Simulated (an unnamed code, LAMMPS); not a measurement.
## Atom list for Liquid aqueous KCl at 333 K (171 atoms)

This is the geometry as built. Method: Kohn-Sham DFT, PBE, PAW (set soft_2), plane waves (unnamed code); cutoff 420 eV, Γ point, fixed occupations; density 1.20 g/cm³.

Cell vectors (Å):

```
12.480 0.000 0.000
0.000 12.480 0.000
0.000 0.000 12.480
```

Positions (Å):

```
1 O 1.13 7.46 2.39
2 H 0.16 7.72 2.47
3 H 1.38 6.85 3.14
4 O 4.89 11.34 1.63
5 H 4.20 10.63 1.72
6 H 4.73 12.05 2.31
7 O 11.64 10.75 1.73
8 H 11.36 9.80 1.89
9 H 11.14 11.11 0.94
10 O 4.13 4.60 3.16
11 H 4.93 5.17 3.35
12 H 3.31 5.07 3.49
13 O 0.06 11.72 4.43
14 H 11.74 11.34 4.90
15 H 12.40 11.65 3.44
16 O 3.07 7.76 8.28
17 H 3.20 8.34 9.08
18 H 3.27 8.28 7.45
19 O 11.88 8.41 5.63
20 H 11.61 8.07 4.73
21 H 11.48 9.31 5.79
22 O 9.54 6.10 4.36
23 H 8.57 5.88 4.28
24 H 9.79 6.80 3.70
25 O 1.10 3.43 12.16
26 H 1.78 3.37 0.40
27 H 0.82 2.51 11.88
28 O 0.39 6.92 12.18
29 H 0.96 7.24 0.46
30 H 12.13 7.59 12.03
31 O 4.08 2.25 10.25
32 H 4.04 1.54 10.95
33 H 3.29 2.16 9.64
34 O 2.61 11.27 5.64
35 H 1.81 11.66 5.18
36 H 2.54 11.41 6.62
37 O 5.52 10.65 9.35
38 H 4.52 10.75 9.38
39 H 5.75 9.70 9.18
40 O 5.31 7.01 0.28
41 H 5.03 6.06 0.13
42 H 5.94 7.29 12.04
43 O 4.55 1.54 6.25
44 H 4.62 2.53 6.13
45 H 3.58 1.27 6.21
46 O 0.43 9.89 8.59
47 H 12.11 9.62 9.13
48 H 0.26 10.77 8.16
49 O 6.52 7.98 8.99
50 H 7.37 8.51 8.93
51 H 6.65 7.22 9.64
52 O 3.37 8.26 5.67
53 H 3.16 7.32 5.39
54 H 2.90 8.90 5.07
55 O 5.08 12.33 11.58
56 H 4.86 11.89 12.44
57 H 4.80 11.74 10.82
58 O 10.34 10.94 5.89
59 H 9.69 11.46 5.35
60 H 10.26 11.19 6.86
61 O 2.87 8.54 11.04
62 H 3.33 8.16 11.85
63 H 1.89 8.59 11.21
64 O 0.25 4.99 10.18
65 H 0.67 4.21 10.63
66 H 0.18 5.76 10.82
67 O 9.22 6.67 12.04
68 H 9.66 7.05 0.37
69 H 9.56 7.13 11.23
70 O 2.75 9.73 2.18
71 H 2.03 9.06 2.28
72 H 2.38 10.57 1.77
73 O 7.81 12.17 10.84
74 H 8.10 0.48 10.30
75 H 6.83 12.26 11.06
76 O 0.59 0.94 11.30
77 H 0.93 0.96 10.36
78 H 12.16 0.53 11.31
79 O 8.35 10.18 8.52
80 H 9.13 9.60 8.77
81 H 8.03 10.67 9.33
82 O 0.04 1.64 5.58
83 H 0.10 0.67 5.35
84 H 0.62 1.83 6.37
85 O 9.52 3.30 2.69
86 H 9.08 2.58 3.22
87 H 8.83 3.99 2.44
88 O 10.49 11.34 11.41
89 H 10.68 10.51 10.89
90 H 9.50 11.46 11.51
91 O 3.30 5.53 10.85
92 H 3.46 4.58 11.13
93 H 2.34 5.63 10.60
94 O 3.20 11.20 8.42
95 H 2.39 10.62 8.41
96 H 2.94 12.13 8.70
97 O 7.11 4.13 1.08
98 H 6.50 3.34 1.11
99 H 7.37 4.30 0.13
100 O 9.73 2.80 11.97
101 H 9.53 2.80 10.99
102 H 9.71 1.87 12.32
103 O 5.07 1.21 3.37
104 H 6.00 1.01 3.66
105 H 4.55 1.57 4.15
106 O 0.25 3.36 2.70
107 H 0.09 2.47 3.14
108 H 1.20 3.41 2.40
109 O 3.43 3.22 0.91
110 H 4.10 2.54 0.62
111 H 3.79 3.71 1.71
112 O 6.94 5.60 6.54
113 H 7.41 4.88 6.04
114 H 7.61 6.19 6.99
115 O 6.94 6.10 10.69
116 H 6.78 5.12 10.60
117 H 7.77 6.27 11.21
118 O 1.55 11.95 1.16
119 H 1.55 12.41 0.27
120 H 0.65 11.53 1.31
121 O 6.54 5.74 3.22
122 H 6.86 5.36 2.36
123 H 6.17 6.66 3.06
124 O 8.39 0.15 1.59
125 H 8.71 0.09 2.54
126 H 8.01 1.06 1.42
127 O 11.23 12.41 8.26
128 H 12.05 0.51 8.26
129 H 10.47 0.43 8.68
130 O 11.34 4.44 7.89
131 H 10.73 3.65 7.76
132 H 11.68 4.43 8.83
133 O 3.16 3.94 7.08
134 H 2.53 3.33 7.55
135 H 2.70 4.34 6.29
136 O 5.16 8.57 2.33
137 H 4.25 8.95 2.15
138 H 5.49 8.09 1.51
139 O 9.29 6.71 7.25
140 H 9.63 7.23 8.03
141 H 10.06 6.34 6.73
142 O 7.79 8.73 5.78
143 H 8.28 7.87 5.65
144 H 7.78 8.96 6.75
145 O 8.34 9.90 1.40
146 H 8.51 10.86 1.16
147 H 9.20 9.47 1.67
148 O 6.30 3.72 9.73
149 H 7.10 3.26 9.34
150 H 5.53 3.09 9.76
151 O 5.28 10.65 5.88
152 H 4.35 10.99 6.02
153 H 5.28 9.65 5.89
154 O 8.67 3.33 6.00
155 H 8.38 2.63 5.35
156 H 8.79 2.92 6.90
157 O 5.79 1.90 0.76
158 H 5.61 1.16 0.12
159 H 5.69 1.57 1.70
160 K 6.64 12.47 7.32
161 K 5.06 5.79 8.45
162 K 11.32 4.12 4.86
163 K 6.85 10.39 3.72
164 K 0.37 6.92 7.63
165 K 11.24 4.73 0.73
166 Cl 8.95 2.00 8.91
167 Cl 10.61 8.36 9.95
168 Cl 10.75 7.83 2.14
169 Cl 8.04 0.81 4.45
170 Cl 1.64 1.45 8.32
171 Cl 1.62 5.77 4.92
```

Q: Give the force and the charge of every atom.

Columns: atom, q, fx, fy, fz (forces in eV/Å, q the Löwdin charge in e).

```
1 -0.69 0.35 0.30 -0.16
2 0.34 0.59 -0.52 0.17
3 0.37 -0.35 0.38 -0.18
4 -0.68 -0.26 0.47 0.12
5 0.38 0.71 0.90 0.27
6 0.38 -0.33 -0.62 -0.50
7 -0.69 -0.30 0.42 -0.27
8 0.36 0.08 0.59 -0.39
9 0.39 0.17 -0.71 0.43
10 -0.71 -0.92 0.24 0.25
11 0.39 -0.24 -0.35 -0.17
12 0.37 0.95 -0.32 -0.04
13 -0.67 -0.10 -0.19 -0.66
14 0.38 0.29 0.13 -0.31
15 0.40 -0.17 -0.11 1.08
16 -0.74 0.16 0.79 0.40
17 0.39 -0.19 -0.73 -0.65
18 0.38 -0.19 -0.41 0.38
19 -0.72 -0.39 0.15 -0.57
20 0.39 0.15 0.86 1.15
21 0.39 0.03 -1.05 -0.60
22 -0.72 -0.58 0.14 -0.16
23 0.39 0.87 0.49 -0.21
24 0.36 -0.54 -0.59 0.33
25 -0.74 -0.57 -0.10 0.15
26 0.38 0.21 -0.31 -1.03
27 0.37 0.33 0.23 0.49
28 -0.69 -0.51 0.84 -0.21
29 0.40 -0.73 -0.32 -0.20
30 0.39 0.96 -0.53 0.38
31 -0.68 -0.42 -0.36 0.14
32 0.39 0.01 0.56 -1.02
33 0.37 0.51 -0.23 0.64
34 -0.70 -0.42 0.55 0.58
35 0.40 0.47 -0.56 0.45
36 0.37 -0.18 -0.02 -1.00
37 -0.74 0.04 -0.05 0.30
38 0.37 0.71 -0.74 -0.94
39 0.39 -0.52 0.46 0.38
40 -0.66 0.19 -0.26 -0.87
41 0.41 0.52 1.33 -0.11
42 0.40 -0.89 -1.10 0.61
43 -0.70 -0.32 0.23 -0.56
44 0.41 -0.83 -0.99 0.51
45 0.40 1.10 0.75 0.20
46 -0.72 0.17 0.70 -0.48
47 0.37 0.46 0.50 -0.50
48 0.39 -0.55 -1.15 0.86
49 -0.73 0.43 0.93 -0.48
50 0.37 -0.83 -0.62 0.18
51 0.36 0.60 0.47 0.14
52 -0.68 -0.09 0.30 -0.64
53 0.38 -0.24 1.01 -0.05
54 0.41 0.44 -0.95 0.69
55 -0.67 -0.60 -0.08 -0.52
56 0.39 0.08 -0.42 0.08
57 0.39 0.68 0.32 1.01
58 -0.66 -0.46 0.32 -0.07
59 0.39 0.52 -0.39 0.99
60 0.41 0.16 0.29 -1.03
61 -0.69 -0.52 0.18 0.65
62 0.41 -0.72 0.25 -0.92
63 0.39 1.45 -0.29 0.10
64 -0.70 -0.03 0.25 -0.31
65 0.39 -0.17 0.95 0.43
66 0.38 0.33 -0.92 -0.15
67 -0.71 0.29 -0.29 0.10
68 0.37 -0.52 0.20 -0.83
69 0.37 0.26 0.10 0.83
70 -0.71 -0.57 0.10 0.01
71 0.39 0.48 0.12 -0.12
72 0.38 -0.30 -0.29 0.02
73 -0.70 0.04 0.28 -0.48
74 0.36 -0.42 -0.47 0.46
75 0.39 0.69 -0.01 -0.10
76 -0.66 -0.49 -0.48 -0.19
77 0.37 -0.58 -0.10 0.44
78 0.41 0.93 0.24 -0.42
79 -0.70 0.06 -0.23 0.20
80 0.37 -0.46 0.81 0.33
81 0.39 0.55 -0.44 -0.27
82 -0.75 0.42 0.41 0.42
83 0.38 0.02 0.75 -0.01
84 0.36 -0.60 -0.56 -0.78
85 -0.72 -0.37 0.19 0.30
86 0.37 0.05 0.87 -0.66
87 0.39 0.29 -1.32 0.35
88 -0.71 -0.02 -0.21 0.29
89 0.38 -0.63 0.74 0.55
90 0.39 0.71 -0.27 -0.49
91 -0.71 -0.14 -0.66 -0.13
92 0.39 -0.82 0.95 -0.31
93 0.39 1.17 -0.58 0.42
94 -0.65 -0.93 0.12 -0.04
95 0.40 0.42 0.67 0.62
96 0.37 -0.48 -0.76 -0.39
97 -0.68 0.36 0.68 -0.52
98 0.39 0.58 0.47 -0.83
99 0.39 -0.46 -0.61 1.36
100 -0.72 0.00 -0.59 -0.13
101 0.38 0.15 -0.61 0.86
102 0.40 -0.13 1.17 -0.80
103 -0.68 0.24 -0.23 -0.05
104 0.36 -0.74 0.38 0.55
105 0.41 0.99 -0.50 -0.61
106 -0.71 0.52 -0.60 0.00
107 0.40 0.80 0.90 -0.66
108 0.40 -1.15 -0.54 0.69
109 -0.72 -0.07 -0.08 -0.06
110 0.37 -0.40 0.95 0.78
111 0.38 0.19 -0.25 -0.16
112 -0.74 -0.01 -0.10 -0.17
113 0.38 -0.07 0.77 1.02
114 0.38 -0.12 -1.02 -0.75
115 -0.69 0.48 -0.46 0.56
116 0.38 0.03 0.35 -0.29
117 0.38 -0.38 -0.17 -0.06
118 -0.71 -0.04 0.20 -0.33
119 0.40 -0.44 -0.56 0.85
120 0.37 0.47 0.26 -0.46
121 -0.68 0.16 0.82 -0.02
122 0.38 -0.60 0.35 0.15
123 0.40 0.51 -0.78 -0.14
124 -0.69 0.21 0.53 -0.11
125 0.37 -0.58 0.76 -0.87
126 0.39 0.52 -1.13 0.46
127 -0.72 0.16 0.15 0.22
128 0.37 -1.05 -0.19 0.03
129 0.37 0.92 -0.05 -0.36
130 -0.75 -0.38 -0.71 -0.30
131 0.38 0.76 0.94 0.69
132 0.39 -0.26 -0.08 -0.48
133 -0.72 -0.28 0.04 -0.11
134 0.37 0.40 0.59 -0.72
135 0.37 0.02 -0.31 0.75
136 -0.76 0.44 -0.05 0.25
137 0.37 0.66 -0.76 0.10
138 0.38 -0.89 0.33 0.58
139 -0.66 1.08 0.36 0.34
140 0.37 0.04 -0.71 -0.80
141 0.39 -1.09 0.60 0.86
142 -0.72 0.07 -0.09 0.26
143 0.39 -0.50 1.05 0.77
144 0.39 0.29 -0.59 -1.24
145 -0.72 0.74 0.09 0.25
146 0.38 -0.06 -0.84 0.28
147 0.36 -0.87 0.61 -0.48
148 -0.71 0.40 -0.49 -0.35
149 0.38 -0.70 0.14 0.34
150 0.39 0.42 0.08 0.30
151 -0.74 0.02 -0.54 0.15
152 0.39 0.67 -0.80 -0.61
153 0.40 -0.55 1.15 0.21
154 -0.71 0.14 0.06 -0.01
155 0.36 0.30 0.15 0.98
156 0.36 -0.39 -0.02 -0.83
157 -0.65 -0.07 -0.92 0.24
158 0.39 0.42 0.53 0.52
159 0.38 -0.50 0.06 -0.63
160 0.83 -0.02 -0.07 0.11
161 0.85 -0.56 -0.11 -0.35
162 0.83 -0.06 -0.10 0.22
163 0.83 -0.13 -0.37 -0.41
164 0.83 0.35 0.11 0.13
165 0.84 0.07 -0.32 -0.03
166 -0.56 -0.23 0.09 -0.03
167 -0.55 0.05 0.03 -0.27
168 -0.49 -0.59 0.08 0.02
169 -0.56 0.06 -0.29 0.24
170 -0.53 0.06 -0.04 0.27
171 -0.58 0.03 -0.24 -0.03
```

The force components of 0.53 eV/Å r.m.s. hold both thermal displacement and the mismatch between the potential that made the cell and DFT, above all in bond lengths inside molecules. The network of contacts between molecules at the start is that of the classical potential that made the cell, and needn't be the one that DFT or experiment would give. The functional has no dispersion term, which matters for the binding between molecules or layers. The density was typed from a rule of thumb and may lie off the real one at this temperature. Only the Γ point is sampled, in a cell whose shortest periodic width is 12 Å. The Löwdin charges lack the electrons that the projection spills, 0.029 e an atom on average.

The r.m.s. force component is 0.533 eV/Å; the longest force, 1.56 eV/Å, acts on H99.

The run (unnamed code, SCF and DOS, PBE, K6H106Cl6O53, 171 atoms, k-mesh 1×1×1, cutoff 420 eV) took 2.5 s on 1 × NVIDIA H100 80GB HBM3 with 11 threads of AMD EPYC 7R13 (Zen 3), shared host.

[Logs are printed without paths, hosts, clocks, repeated set-up lines and the standing remarks that a program may print on its own settings, such as how far it seeks lower states.]

[Hosts, paths, dates, database ids (printed as entryN), source tags and the programs' standing remarks are cut or masked in the printed files.]
